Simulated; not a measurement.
Entries from a set of simulations; values are calculated unless marked as measured.

**C(110) slab, H on the bottom face, stepped (132 atoms): a short ab initio trajectory**

The cell holds 132 atoms: 108 C and 24 H. Its edges and angles: a = 10.089 Å, b = 10.701 Å, c = 15.934 Å, α = 90.0°, β = 90.0°, γ = 90.0°. It derives from C (diamond-structure). diamond-structure C (a = 3.567 A), (110) slab of 5 atomic planes, 4 x 3 surface cells, H on the broken bonds of the bottom face, 10 A of vacuum; the top repeat layer removed from half of the cell (two steps); displaced by a Gaussian of 0.02 A. Regions: slab, 108 atoms (108 C); hydrogen, 24 atoms (24 H). Vacuum lies along c.

| Item | Value |
| --- | --- |
| method | Kohn-Sham DFT, PBE+D3(BJ), PAW (set soft_2), plane waves |
| program | unnamed code |
| settings of one run | cutoff 420 eV, 1×1×1 k-mesh, Gaussian occupations, smearing width 0.05 eV, threads 4, repeats 1×1×1 |
| cost | 3 runs, 32 min in all on 4 threads of Arm Neoverse N1, shared host (the runs of this entry) |
| notes | One k-point samples the zone, so gaps and level spacings can miss the band edges. The program’s warnings: xc potential rough in thin density. The run spans 0.06 ps, too short for its means to be equilibrium values. The main run has no spin polarisation, so any moments at edges, vacancies or dangling bonds can’t form in it. |
| mean temperature, second half | 1184 K |
| temperature swing, second half | 211.3 K |
| slope of the conserved energy against time, by least squares | -0.0173 meV/atom/ps |
| free energy per atom | -207.8698 eV/atom |
| r.m.s. force component | 1.459 eV/Å |
| spacing of highest filled and lowest empty level | 0.9344 eV |
| wall time of the 3 DFT runs | 32 min |

Over the second half of 59 fs the temperature averages 1184 K with swings of 211 K r.m.s. The conserved energy stays within 0.084 meV/atom, peak to peak. The mean temperature of 1184 K lies well off the 900 K of the input, so the thermostat hasn't yet brought the run to equilibrium.

[Hosts, paths, dates, database ids (printed as entryN), source tags and the programs' standing remarks are cut or masked in the printed files.]
